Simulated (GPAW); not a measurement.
## Local fields in the sheet polarisability of Si2MoN4 (MoSi2N4-type monolayer)

Aim: the sheet polarisability of Si2MoN4 (MoSi2N4-type monolayer), with and without local fields.

Calculated with GPAW 26.7.0; LDA and many-body steps on it, plane waves.

Report form: the programs' logs are mostly left out.

**1. The starting structure**

The cell holds 7 atoms: 1 Mo, 4 N and 2 Si. Its edges and angles: a = 2.866 Å, b = 2.866 Å, c = 17.900 Å, α = 90.0°, β = 90.0°, γ = 120.0°. Vacuum lies along c.

As a file:

```cif
data_structure
_symmetry_space_group_name_H-M 'P 1'
_symmetry_Int_Tables_number 1
_cell_length_a 2.8663
_cell_length_b 2.8663
_cell_length_c 17.9000
_cell_angle_alpha 90.000
_cell_angle_beta 90.000
_cell_angle_gamma 120.000
_cell_volume 127.36
loop_
_atom_site_label
_atom_site_type_symbol
_atom_site_fract_x
_atom_site_fract_y
_atom_site_fract_z
_atom_site_occupancy
Mo1 Mo 0.00000 0.00000 0.50000 1
N2 N 0.33333 0.66667 0.56844 1
N3 N 0.33333 0.66667 0.43156 1
Si4 Si 0.33333 0.66667 0.66539 1
Si5 Si 0.33333 0.66667 0.33461 1
N6 N 0.66667 0.33333 0.69371 1
N7 N 0.66667 0.33333 0.30629 1
```

The structure was relaxed with LDA. The runs that relaxed it are not among those shown.

**2. Empty states on the mesh, 15×15×1 mesh, 103 bands**

This step: GPAW 26.7.0; DFT, LDA, plane waves, PAW.

The sums over transitions need many empty states on a uniform mesh; this step solves for them.

File run.py:

```python
import json
import numpy as np
from gpaw.mpi import world
from gpaw import GPAW

calc = GPAW('gs.gpw').fixed_density(kpts={'size': (15, 15, 1), 'gamma': True},
    nbands=120,
    convergence={'bands': 103},
    txt='nscf.txt')
calc.write('full.gpw', mode='all')
res = {}
kpts = calc.get_ibz_k_points()
res['kpts'] = kpts
res['eigenvalues'] = [calc.get_eigenvalues(kpt=k) for k in range(len(kpts))]
res['n_electrons'] = calc.get_number_of_electrons()

if world.rank == 0:
    with open('result.json', 'w') as f:
        json.dump(res, f, default=lambda x: x.tolist())
```

The run is started by

```console
mpirun -n 8 gpaw python run.py
```

It took 1.8 min on 8 MPI ranks of Intel Xeon Platinum 8375C at 2.90GHz (Ice Lake), shared host; peak memory 1.9 GiB; 13 min of CPU time.

This step gave:

```yaml
gap: 1.756 eV
k_of_the_valence_top: 0, 0, 0
k_of_the_conduction_bottom: 0.3333, 0.3333, 0
least_direct_gap: 2.161 eV
k_points_computed: 27
lowest_point_of_the_top_converged_band_above_the_valence_top: 36.46 eV
```

On this mesh the gap is 1.756 eV.

**3. RPA response**

The response function is computed on a frequency grid, with local fields up to the given cutoff.

This step: linear response, RPA, on LDA, plane waves, PAW.

File run.py:

```python
import json
import numpy as np
from gpaw.mpi import world
from gpaw.response.df import DielectricFunction

df = DielectricFunction('full.gpw',
    ecut=50,
    nbands=103,
    eta=0.2,
    frequencies={'type': 'nonlinear', 'domega0': 0.05, 'omega2': 10.0},
    intraband=False,
    truncation='2D',
    txt='df.txt')
res = {'optical': {}, 'eels': []}
for d in 'x':
    y0, y = df.get_polarizability(direction=d, xc='RPA', filename=None)
    res['optical'][d] = [y0.real, y0.imag, y.real, y.imag]
res['w'] = df.get_frequencies()
for q_c in [[0.0666666667, 0, 0], [0.2, 0, 0], [0.4666666667, 0, 0], [0.8, 0, 0], [1.2, 0, 0]]:
    res['eels'].append(df.get_eels_spectrum(q_c=q_c, xc='RPA', filename=None))

if world.rank == 0:
    with open('result.json', 'w') as f:
        json.dump(res, f, default=lambda x: x.tolist())
```

The run is started by

```console
mpirun -n 8 gpaw python run.py
```

Run time: 3.3 min. Hardware: 8 MPI ranks; peak memory 4.2 GiB; 25 min of CPU time.

Numbers from this step:

| Property | Result |
| --- | --- |
| static polarisability of the sheet (Å) | 5.461 |
| the same without local fields | 5.719 |

The static value is 5.46.

The Im polarisability of the sheet has structure finer than the step of the table below, so its rows give means over 1 eV, whole bins alone (the curve runs from 0 to 39.8 eV). Peaks (eV: height): xx, no local fields 4.2: 6.50, 6.6: 6.36, 8.4: 5.39, 9.8: 5.50; xx, local fields 4.2: 7.09, 6.6: 5.99, 8.4: 5.02.

RPA, broadening 0.2 eV. The Im polarisability of the sheet by photon energy; means over each step:

| photon energy (eV) | xx, no local fields (Å) | xx, local fields (Å) |
| --- | --- | --- |
| 1 | 0.147 | 0.134 |
| 2 | 1.13 | 0.981 |
| 3 | 4.00 | 3.53 |
| 4 | 5.46 | 5.68 |
| 5 | 3.24 | 3.61 |
| 6 | 5.33 | 5.20 |
| 7 | 5.62 | 5.24 |
| 8 | 4.67 | 4.31 |
| 9 | 4.73 | 4.40 |
| 10 | 4.79 | 4.37 |
| 11 | 3.40 | 3.07 |
| 12 | 3.21 | 2.85 |
| 13 | 2.64 | 2.44 |
| 14 | 2.23 | 2.17 |
| 15 | 1.52 | 1.52 |
| 16 | 1.40 | 1.32 |
| 17 | 1.51 | 1.40 |
| 18 | 1.29 | 1.29 |
| 19 | 1.01 | 1.05 |
| 20 | 0.850 | 0.851 |
| 21 | 0.724 | 0.772 |
| 22 | 0.442 | 0.485 |
| 23 | 0.413 | 0.441 |
| 24 | 0.321 | 0.363 |
| 25 | 0.290 | 0.311 |
| 26 | 0.278 | 0.285 |
| 27 | 0.279 | 0.274 |
| 28 | 0.266 | 0.256 |
| 29 | 0.259 | 0.236 |
| 30 | 0.236 | 0.220 |
| 31 | 0.215 | 0.191 |
| 32 | 0.210 | 0.177 |
| 33 | 0.216 | 0.174 |
| 34 | 0.186 | 0.180 |
| 35 | 0.150 | 0.165 |
| 36 | 0.153 | 0.154 |
| 37 | 0.195 | 0.155 |
| 38 | 0.547 | 0.199 |
| 39 | 0.631 | 0.233 |

**4. RPA response, local-field cutoff (15×15×1 mesh, 103 bands, screening to 100 eV, broadening 0.2 eV)**

Changes to run.py since step 3:

```diff
@@ -6,3 +6,3 @@
 df = DielectricFunction('full.gpw',
-    ecut=50,
+    ecut=100,
     nbands=103,
@@ -18,3 +18,3 @@
 res['w'] = df.get_frequencies()
-for q_c in [[0.0666666667, 0, 0], [0.2, 0, 0], [0.4666666667, 0, 0], [0.8, 0, 0], [1.2, 0, 0]]:
+for q_c in [[0.4666666667, 0, 0]]:
     res['eels'].append(df.get_eels_spectrum(q_c=q_c, xc='RPA', filename=None))
```

The run is started by

```console
mpirun -n 8 gpaw python run.py
```

Run time: 90 s. Hardware: 8 MPI ranks; peak memory 13 GiB; 11 min of CPU time.

This step gave:

```yaml
static_polarisability_of_the_sheet_a: 5.367
the_same_without_local_fields: 5.719
```

The static value is 5.37.

**5. RPA response, fewer bands (15×15×1 mesh, 23 bands, screening to 50 eV, broadening 0.2 eV)**

Changes to run.py since step 4:

```diff
@@ -6,4 +6,4 @@
 df = DielectricFunction('full.gpw',
-    ecut=100,
-    nbands=103,
+    ecut=50,
+    nbands=23,
     eta=0.2,
@@ -18,3 +18,3 @@
 res['w'] = df.get_frequencies()
-for q_c in [[0.4666666667, 0, 0]]:
+for q_c in []:
     res['eels'].append(df.get_eels_spectrum(q_c=q_c, xc='RPA', filename=None))
```

The run is started by

```console
mpirun -n 8 gpaw python run.py
```

Wall time 14 s (8 MPI ranks); peak memory 3.6 GiB.

Numbers from this step:

```yaml
static_polarisability_of_the_sheet_a: 2.622
the_same_without_local_fields: 2.760
```

**6. RPA response, scissors (15×15×1 mesh, 103 bands, screening to 50 eV, broadening 0.2 eV)**

Changes to run.py since step 5:

```diff
@@ -7,3 +7,3 @@
     ecut=50,
-    nbands=23,
+    nbands=103,
     eta=0.2,
@@ -12,2 +12,3 @@
     truncation='2D',
+    eshift=1.5,
     txt='df.txt')
```

The run is started by

```console
mpirun -n 8 gpaw python run.py
```

Elapsed: 33 s, on 8 MPI ranks; peak memory 4 GiB; 4 min of CPU time.

This step gave:

| Item | Value |
| --- | --- |
| static polarisability of the sheet (Å) | 4.330 |
| the same without local fields | 4.510 |

The static value is 4.33.

**7. RPA response, no empty band (15×15×1 mesh, 21 bands, screening to 30 eV, broadening 0.2 eV)**

Changes to run.py since step 6:

```diff
@@ -6,4 +6,4 @@
 df = DielectricFunction('full.gpw',
-    ecut=50,
-    nbands=103,
+    ecut=30,
+    nbands=21,
     eta=0.2,
@@ -12,3 +12,2 @@
     truncation='2D',
-    eshift=1.5,
     txt='df.txt')
```

The run is started by

```console
mpirun -n 8 gpaw python run.py
```

Run time: 12 s. Hardware: 8 MPI ranks; peak memory 2.8 GiB; 85 s of CPU time.

Numbers from this step:

```yaml
static_polarisability_of_the_sheet_a: 0
the_same_without_local_fields: 0
```

The run ended normally, though the input holds a fault or crude settings.

The fault put into this input: no empty band.

**8. The runs together**

Times are wall times on 8 MPI ranks of Intel Xeon Platinum 8375C at 2.90GHz (Ice Lake), shared host, good to a factor of about two.

The polarisability of a sheet is α = (ε − 1) L / 4π, with L the height of the cell, and does not depend on L.

| run | static polarisability (Å) | without local fields | time |
| --- | --- | --- | --- |
| RPA response | 5.46 | 5.72 | 3.3 min |
| RPA response, local-field cutoff (15×15×1 mesh, 103 bands, screening to 100 eV, broadening 0.2 eV) | 5.37 | 5.72 | 90 s |
| RPA response, fewer bands (15×15×1 mesh, 23 bands, screening to 50 eV, broadening 0.2 eV) | 2.62 | 2.76 | 14 s |
| RPA response, scissors (15×15×1 mesh, 103 bands, screening to 50 eV, broadening 0.2 eV) | 4.33 | 4.51 | 33 s |

**9. Outcome**

| Item | Value |
| --- | --- |
| RPA response | static polarisability (Å) 5.46 |
| RPA response, local-field cutoff (15×15×1 mesh, 103 bands, screening to 100 eV, broadening 0.2 eV) | static polarisability (Å) 5.37 |
| RPA response, fewer bands (15×15×1 mesh, 23 bands, screening to 50 eV, broadening 0.2 eV) | static polarisability (Å) 2.62 |
| RPA response, scissors (15×15×1 mesh, 103 bands, screening to 50 eV, broadening 0.2 eV) | static polarisability (Å) 4.33 |

**Reading.** In the optical limit the electronic static polarisability (Å) is 5.46, against 5.72 without local fields. RPA response, local-field cutoff (15×15×1 mesh, 103 bands, screening to 100 eV, broadening 0.2 eV): static polarisability (Å) = 5.37. RPA response, fewer bands (15×15×1 mesh, 23 bands, screening to 50 eV, broadening 0.2 eV): static polarisability (Å) = 2.62. RPA response, scissors (15×15×1 mesh, 103 bands, screening to 50 eV, broadening 0.2 eV): static polarisability (Å) = 4.33. ε(0) converges slowly with a Γ-centred mesh, and this one is not shown settled. Unless a shift is named, the levels are those of the density functional, and only a kernel with a long-range part can bind an exciton.

[Paths, hosts, dates, memory and timing lines, banners, echoed tables and standing remarks are left out of the program output.]

[Logs are printed without paths, hosts, clocks, repeated set-up lines and the standing remarks that a program may print on its own settings, such as how far it seeks lower states.]

[Runs of the session that timed out or met a known fault of the program may be left out.]

[Hosts, paths, dates, database ids (printed as entryN), source tags and the programs' standing remarks are cut or masked in the printed files.]
